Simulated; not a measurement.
# From LDA to G0W0: Si7H4C7 (hydrogen-terminated (110) film, 7 layers)

Wanted: the fundamental gap of Si7H4C7 (hydrogen-terminated (110) film, 7 layers) with a many-body correction, and what it costs.

Calculated with an electronic-structure code; LDA, then G0W0 on it, plane waves, PAW.

## (1) The starting structure

The cell holds 18 atoms: 7 Si, 7 C and 4 H. Cell: a = 3.083 Å, b = 4.360 Å, c = 46.400 Å, α = 90.0°, β = 90.0°, γ = 90.0°. It derives from SiC. Vacuum lies along c.

The structure was relaxed with LDA (ions only). The runs that relaxed it are not among those shown. The Coulomb interaction is cut off across the vacuum.

## (2) Bands along the symmetry lines

The cheap functional maps the bands first; the places of the edges decide which points the dearer methods must see.

This step: DFT, LDA, plane waves, PAW; PAW set soft_1.

File input.yaml:

```yaml
crystal:
  lattice:
    - [3.082985566, 0.0, 0.0]
    - [0.0, 4.36, 0.0]
    - [0.0, 0.0, 46.4]
  atoms:
    - { symbol: Si, position: [1.0, 0.0035293473, 0.4016300998] }
    - { symbol: C, position: [1.0, 0.7496128817, 0.4341628945] }
    - { symbol: Si, position: [0.5, 0.5020088762, 0.4342194752] }
    - { symbol: C, position: [0.5, 0.2437109954, 0.4020203455] }
    - { symbol: Si, position: [0.0, 0.0013124011, 0.4670860702] }
    - { symbol: C, position: [1.0, 0.7500133688, 0.5] }
    - { symbol: Si, position: [0.5, 0.50094955, 0.5] }
    - { symbol: C, position: [0.5, 0.2501481769, 0.4670861775] }
    - { symbol: Si, position: [1.0, 0.0013124011, 0.5329139298] }
    - { symbol: C, position: [1.0, 0.7496128817, 0.5658371055] }
    - { symbol: Si, position: [0.5, 0.5020088762, 0.5657805248] }
    - { symbol: C, position: [0.5, 0.2501481769, 0.5329138225] }
    - { symbol: Si, position: [1.0, 0.0035293473, 0.5983699002] }
    - { symbol: C, position: [0.5, 0.2437109954, 0.5979796545] }
    - { symbol: H, position: [1.0, 0.8082148057, 0.3748208062] }
    - { symbol: H, position: [0.5, 0.3880131414, 0.3823606718] }
    - { symbol: H, position: [1.0, 0.8082148057, 0.6251791938] }
    - { symbol: H, position: [0.5, 0.3880131414, 0.6176393282] }
  periodic: [true, true, false]
kpoints:
  mp_grid: { grid: [6, 4, 1] }
  band_path:
    path: [[0, 0, 0], [0.5, 0, 0], [0.5, 0.5, 0], [0, 0.5, 0], [0, 0, 0]]
    npoints: 10
hamiltonian:
  xc: lda
  pseudopotentials: { kind: paw, paw: { folder: soft_1 }, xc_functional: pbe }
scf:
  occupations: { method: fermi_dirac, width: 0.02 }
  n_extra_bands: 10
output:
  eigenvalues: true
  write_density: true
  write_potential: true
  elf: true
  volumetric_format: npy
```

Started as:

```bash
dft run input.yaml --threads 3 --pin off --max-ram 92160MiB --backend cuda --events-out ev --progress --plain --runs-dir out --devices 1 --max-vram 13GiB
```

Numbers of over 12 decimals in the logs are rounded to 6 here.

Output:

```text
scf.n_extra_bands = 10 over 30 filled bands (N_el = 60.0): the run solves 40 bands
GPUs: using 1 of 1 available (devices: 1).
Engine: dft, x86_64-unknown-linux-gnu
Pseudopotentials: kind: paw
Pseudopotential: Si, paw, valence charge 4, recommended cutoff 420 eV (normal), soft_1/Si.paw
Pseudopotential: C, paw, valence charge 4, recommended cutoff 420 eV (normal), soft_1/C.paw
Pseudopotential: H, paw, valence charge 1, recommended cutoff 420 eV (normal), soft_1/H.paw
Functional definition: SPW92
  exchange = slater_x
  correlation = pw_c
device memory: the entry about to start is reckoned to put 6.1 GiB on a device that reports 47.2 GiB free (of which the cap on the GPU budget leaves the run 13.0 GiB)
GPU FFT provider: cuFFT
GPU libraries: cuBLAS 13.8.2, cuFFT 12.4.0, cuSOLVER 12.3.4
Crystal: 18 atoms, lattice volume = 623.700 Å³
Basis set: ecut = 420 eV, 12151 PW (Γ)
Bands: 40, of which v1, the nominal top of the filled ones, is band 30 counted from 1 (29 counted from 0)
Symmetry: 4 space group operations
Space group: Pmm2 (ITA 25), of the structure as read, at distance tolerance 8.5e-5 Å
k-points: 12 of 24 (time reversal used)
Non-local potential: Si, projectors of the file, l = 0: 2, l = 1: 2, l = 2: 1
Non-local potential: C, projectors of the file, l = 0: 2, l = 1: 2, l = 2: 1
Non-local potential: H, projectors of the file, l = 0: 2, l = 1: 1
PAW form: soft (Blöchl's): semilocal exchange-correlation on the pseudo side does not see the compensation charge
PAW frozen core: Si, regenerated for the run's functional, and the local potential with it (the file was generated under x = pbe(κ = 0.804, μ = 0.219515), c = pbe(β = 0.066725))
PAW frozen core: C, regenerated for the run's functional, and the local potential with it (the file was generated under x = pbe(κ = 0.804, μ = 0.219515), c = pbe(β = 0.066725))
PAW one-centre angular grid: Si, 110 points (default); XC on 64 Gauss nodes
PAW one-centre angular grid: C, 110 points (default); XC on 64 Gauss nodes
PAW one-centre angular grid: H, 110 points (default); XC on 64 Gauss nodes
Initial density: superposition of atomic densities (neutral atoms: chi_scale 0, normalization atom)
Initial wavefunctions: pseudopotential atomic-orbital guess
GPU buffer pool allocated for 230400 grid points (all kernels)
GPU transforms: local potential and band sums: pruned to the plane-wave sphere, on 24×30×320
Functional: x = slater, c = lda
SCF iter   1: F=—  HF=-6042.611747 eV  |F-HF|=—  |Δ(HF+E_count)|=         —  Δρ=7.67e-2  dr2=4.59e1  ethr=3.10e-3  ⟨swp⟩=14.6  Hψ=4278  notcnv=0  defer=1
preconditioner: auto → Resta (q_TF=auto, 1.847 Å⁻¹)  ε∞=1.9  [insulator: Δε(μ)=3.739 eV  Ē_g=12.191 eV  σ=0.020 eV  W_gap=1.00  n_scr=60 (ndim 8)  ℏωp=11.5 eV  f_vac=0.687  D(μ)=0.00/eV (n_scr^D=0)  ε∞_Penn≈1.9  vacuum switching on, ρ_ref=1.1e-2 e/Å³]
SCF iter   2: F=—  HF=-6028.291227 eV  |F-HF|=—  |Δ(HF+E_count)|=    1.43e1  Δρ=2.35e-2  dr2=2.08e0  ethr=3.10e-3  ⟨swp⟩=7.5  Hψ=1918  notcnv=0  defer=43
SCF iter   3: F=—  HF=-6027.736588 eV  |F-HF|=—  |Δ(HF+E_count)|=   5.55e-1  Δρ=1.04e-2  dr2=4.71e-1  ethr=3.10e-3  ⟨swp⟩=4.8  Hψ=943  notcnv=0  defer=40
SCF iter   4: F=—  HF=-6027.636529 eV  |F-HF|=—  |Δ(HF+E_count)|=   1.00e-1  Δρ=1.75e-3  dr2=1.59e-1  ethr=7.84e-4  ⟨swp⟩=7.0  Hψ=1213  notcnv=0  defer=57
SCF iter   5: F=—  HF=-6027.605151 eV  |F-HF|=—  |Δ(HF+E_count)|=   3.14e-2  Δρ=6.52e-4  dr2=1.72e-3  ethr=2.66e-4  ⟨swp⟩=6.3  Hψ=1079  notcnv=0  defer=51
SCF iter   6: F=—  HF=-6027.606362 eV  |F-HF|=—  |Δ(HF+E_count)|=   1.21e-3  Δρ=2.86e-4  dr2=6.57e-4  ethr=2.86e-6  ⟨swp⟩=5.0  Hψ=1364  notcnv=0  defer=45
SCF iter   7: F=—  HF=-6027.606290 eV  |F-HF|=—  |Δ(HF+E_count)|=   7.24e-5  Δρ=6.80e-5  dr2=4.56e-5  ethr=1.10e-6  ⟨swp⟩=2.7  Hψ=834  notcnv=0  defer=43
SCF iter   8: F=—  HF=-6027.606244 eV  |F-HF|=—  |Δ(HF+E_count)|=   4.59e-5  Δρ=2.01e-5  dr2=3.10e-6  ethr=7.60e-8  ⟨swp⟩=3.2  Hψ=1033  notcnv=0  defer=43
SCF iter   9: F=—  HF=-6027.606244 eV  |F-HF|=—  |Δ(HF+E_count)|=   2.37e-7  Δρ=8.18e-6  dr2=3.96e-7  ethr=5.16e-9  ⟨swp⟩=3.4  Hψ=1053  notcnv=0  defer=43
SCF iter  10: F=-6027.606244 eV  HF=-6027.606244 eV  |F-HF|=3.59e-9  |Δ(HF+E_count)|=   3.08e-8  Δρ=1.33e-6  dr2=1.28e-8  ethr=1.67e-10  ⟨swp⟩=37.8  Hψ=3954  notcnv=0
SCF 1 converged in 10 iterations: F = -6027.606244 eV  dr2 = 1.28e-8
  greatest PAW one-centre occupation: 0.644 electrons in one spin orbital (limit 2), on the C atom at site 13 (counted from 0), in its partial waves of l = 0
device memory: the entry about to start is reckoned to put 4.5 GiB on a device that reports 54.9 GiB free (of which the cap on the GPU budget leaves the run 13.0 GiB)
NSCF: frozen V_eff on 41 k-points
WARN: The output density's exchange-correlation potential varies sharply where the density is thin. Do not read a vacuum level from v_tot or v_xc, or from such a field of the output density. On a cell that repeats whose density bears no net charge and no dipole along the vacuum's axis use v_es (v_loc + v_h of the components); under efield.dipole_correction with no amplitude use v_es + v_field, which holds any externa [...]
SCF converged after 10 iterations
Free energy (F): -6027.606244 eV
Harris-Foulkes:  -6027.606244 eV  (|F-HF|=3.59e-9)
Internal energy: -6027.606244 eV  (E = F + TS)
E sigma→0 (E₀):  -6027.606244 eV
Fermi energy:    -4.420590 eV
--- Per-component energies (eV) ---
  E_band       = -663.545455
  E_kinetic    = 986.781335
  E_local      = -189256.304800  (includes V_loc(G=0)·N_el)
  E_nonlocal   = 334.324513
  E_hartree    = 94077.267729
  E_xc         = -767.630819
  E_vxc        = -804.557669  (∫ρ·V_xc dr)
  E_paw        = -4045.811430  (= ΣΔE_a)
  E_vpaw       = -78.302667  (= ΣTr[D̂ρ^β])
  E_aug_tail   = -0.003607  (compensation charges beyond the density's cutoff)
  E_ewald      = 92642.740693
  E_core_change = 1.030143  (= ΣΔE_core)
  E_smearing   = -0.000000  (= −TS)
  E_closure    = 0.000000  (closes the sum)
  Σ components = -6027.606244   (vs F -6027.606244, Δ=0.00e0)
--- Band table (eV; the first three rows and the last of 12) ---
  k-point 0: bands = [... 26 lower, -5.6229, -5.5929, -5.4485, -5.3043, -3.4244, -2.3828, -1.4434 (-1.4434°), -0.9925 (-0.9925°), ... 6 higher]
  k-point 1: bands = [... 26 lower, -5.9444, -5.9072, -5.8972, -5.8181, -2.7585, -1.7991, -0.9884 (-0.9884°), -0.6312 (-0.6313°), ... 6 higher]
  k-point 2: bands = [... 26 lower, -6.4879, -6.4664, -6.3450, -6.3172, -1.1037, -0.8627, -0.6433, -0.2320, ... 6 higher]
  k-point 11: bands = [... 26 lower, -6.8372, -6.6204, -6.6068, -6.5708, -0.3779, -0.3372, -0.2010, 0.1246, ... 6 higher]
  ° read free of the cell's end (the report's vacuum.weakly_bound_levels)
  °? not known for the slab's own: over its row's bound_up_to_ev there, or no deeper under its free states than its continued_xc_part_ev in size
```

Elapsed: 18 s, on 1 × NVIDIA H100 80GB HBM3 (shared by 6 runs) with 3 threads of AMD EPYC 7R13 (Zen 3), shared host; peak memory 1.1 GiB; 28 s of CPU time.

Numbers from this step:

```
filled bands                    : 30
gap                             : 1.767 eV
valence top at                  : Γ
conduction bottom at            : X
least direct gap                : 1.880 eV
cell height                     : 46.4 Å
thickness between outer atoms   : 11.62 Å
ionisation potential (top face) : 5.304 eV
electron affinity (top face)    : 3.537 eV
```

The gap is indirect, with the least direct gap 0.11 eV higher.

Electronic bands along the path, in eV, zero at the top of the highest nominally filled band:

```csv
point,band 27,band 28,band 29,band 30,band 31,band 32,band 33,band 34
Γ,-0.32,-0.29,-0.14,0.00,1.88,2.92,3.86,4.31
halfway,-1.78,-1.64,-1.38,-0.47,3.53,3.76,3.79,4.21
X,-2.76,-2.48,-1.60,-1.49,1.77,2.06,2.92,3.64
halfway,-2.25,-2.03,-1.53,-1.39,3.13,3.21,3.68,3.72
S,-1.53,-1.32,-1.30,-1.27,4.93,4.97,5.10,5.43
halfway,-1.27,-1.20,-1.19,-1.13,5.01,5.15,5.31,5.49
Y,-1.18,-1.16,-1.04,-1.01,4.20,4.44,4.66,5.07
halfway,-0.64,-0.60,-0.59,-0.51,2.55,3.51,4.32,4.67
Γ,-0.32,-0.29,-0.14,0.00,1.88,2.92,3.86,4.31
```

Valence density in the cb plane at fractional x = 0.000, with atoms of Si and C and H within 0.2 Å of it. It is the smooth field of the valence electrons, not physical close to the nuclei.

Ten even steps from '0' (0.0 e/Å³) to '9' (1.7 e/Å³), each cell a mean:
```
00000000000000000124321244444211344443112444
00000000000000000178422358985322479974223699
00000000000000000145211259995212389973113699
00000000000000000011000137973101259852001489
00000000000000000000000013431000124421000134
00000000000000000000000001110000011110000011
00000000000000000000000000000000000000000000
00000000000000000000001000000011000000110000
00000000000000000000111110000111100001111000
00000000000000000000111110001111110011111100
00000000000000000011210122112101221121101211
```
Columns run along c (16.0 Å, from fractional 0.23 to 0.57 of the cell), rows up along b (4.4 Å). Atoms in or near the plane, at fractional coordinates: Si at (0.40, 0.00), C at (0.43, 0.75), Si at (0.47, 0.00), C at (0.50, 0.75), Si at (0.53, 0.00), C at (0.57, 0.75), H at (0.37, 0.81).

ELF in the cb plane at fractional x = 0.000, with atoms of Si and C and H within 0.2 Å of it. It is the smooth field of the valence electrons, not physical close to the nuclei.

Ten even steps from '0' (0.00 × 1e-1) to '9' (10.00 × 1e-1), each cell a mean:
```
00000000000002589999952588788634887887336887
00000000000004799999974797479746985588548864
00000000000003799999964774037635761167447730
00000000000001479999721465456312564565214654
00000000000000012442100146764100367752002577
00000000000000000000000013541000034420000245
00000000000000000000000001110000001100000011
00000000000000000000122110001121100001221000
00000000000000000001233320002333210012333100
00000000000000001122222222122222221122222221
00000000000000146787523256565232465553233555
```
Columns run along c (16.0 Å, from fractional 0.23 to 0.57 of the cell), rows up along b (4.4 Å). Atoms in or near the plane, at fractional coordinates: Si at (0.40, 0.00), C at (0.43, 0.75), Si at (0.47, 0.00), C at (0.50, 0.75), Si at (0.53, 0.00), C at (0.57, 0.75), H at (0.37, 0.81).

[end of part 1 of 2]

[Paths, hosts, dates, memory and timing lines, banners, echoed tables and standing remarks are left out of the program output.]

[Logs are printed without paths, hosts, clocks, repeated set-up lines and the standing remarks that a program may print on its own settings, such as how far it seeks lower states.]

[Runs of the session that timed out or met a known fault of the program may be left out.]

[Cells called generated may have been cut or substituted from an entry of the Crystallography Open Database or the Materials Project.]

[Hosts, paths, dates, database ids (printed as entryN), source tags and the programs' standing remarks are cut or masked in the printed files.]
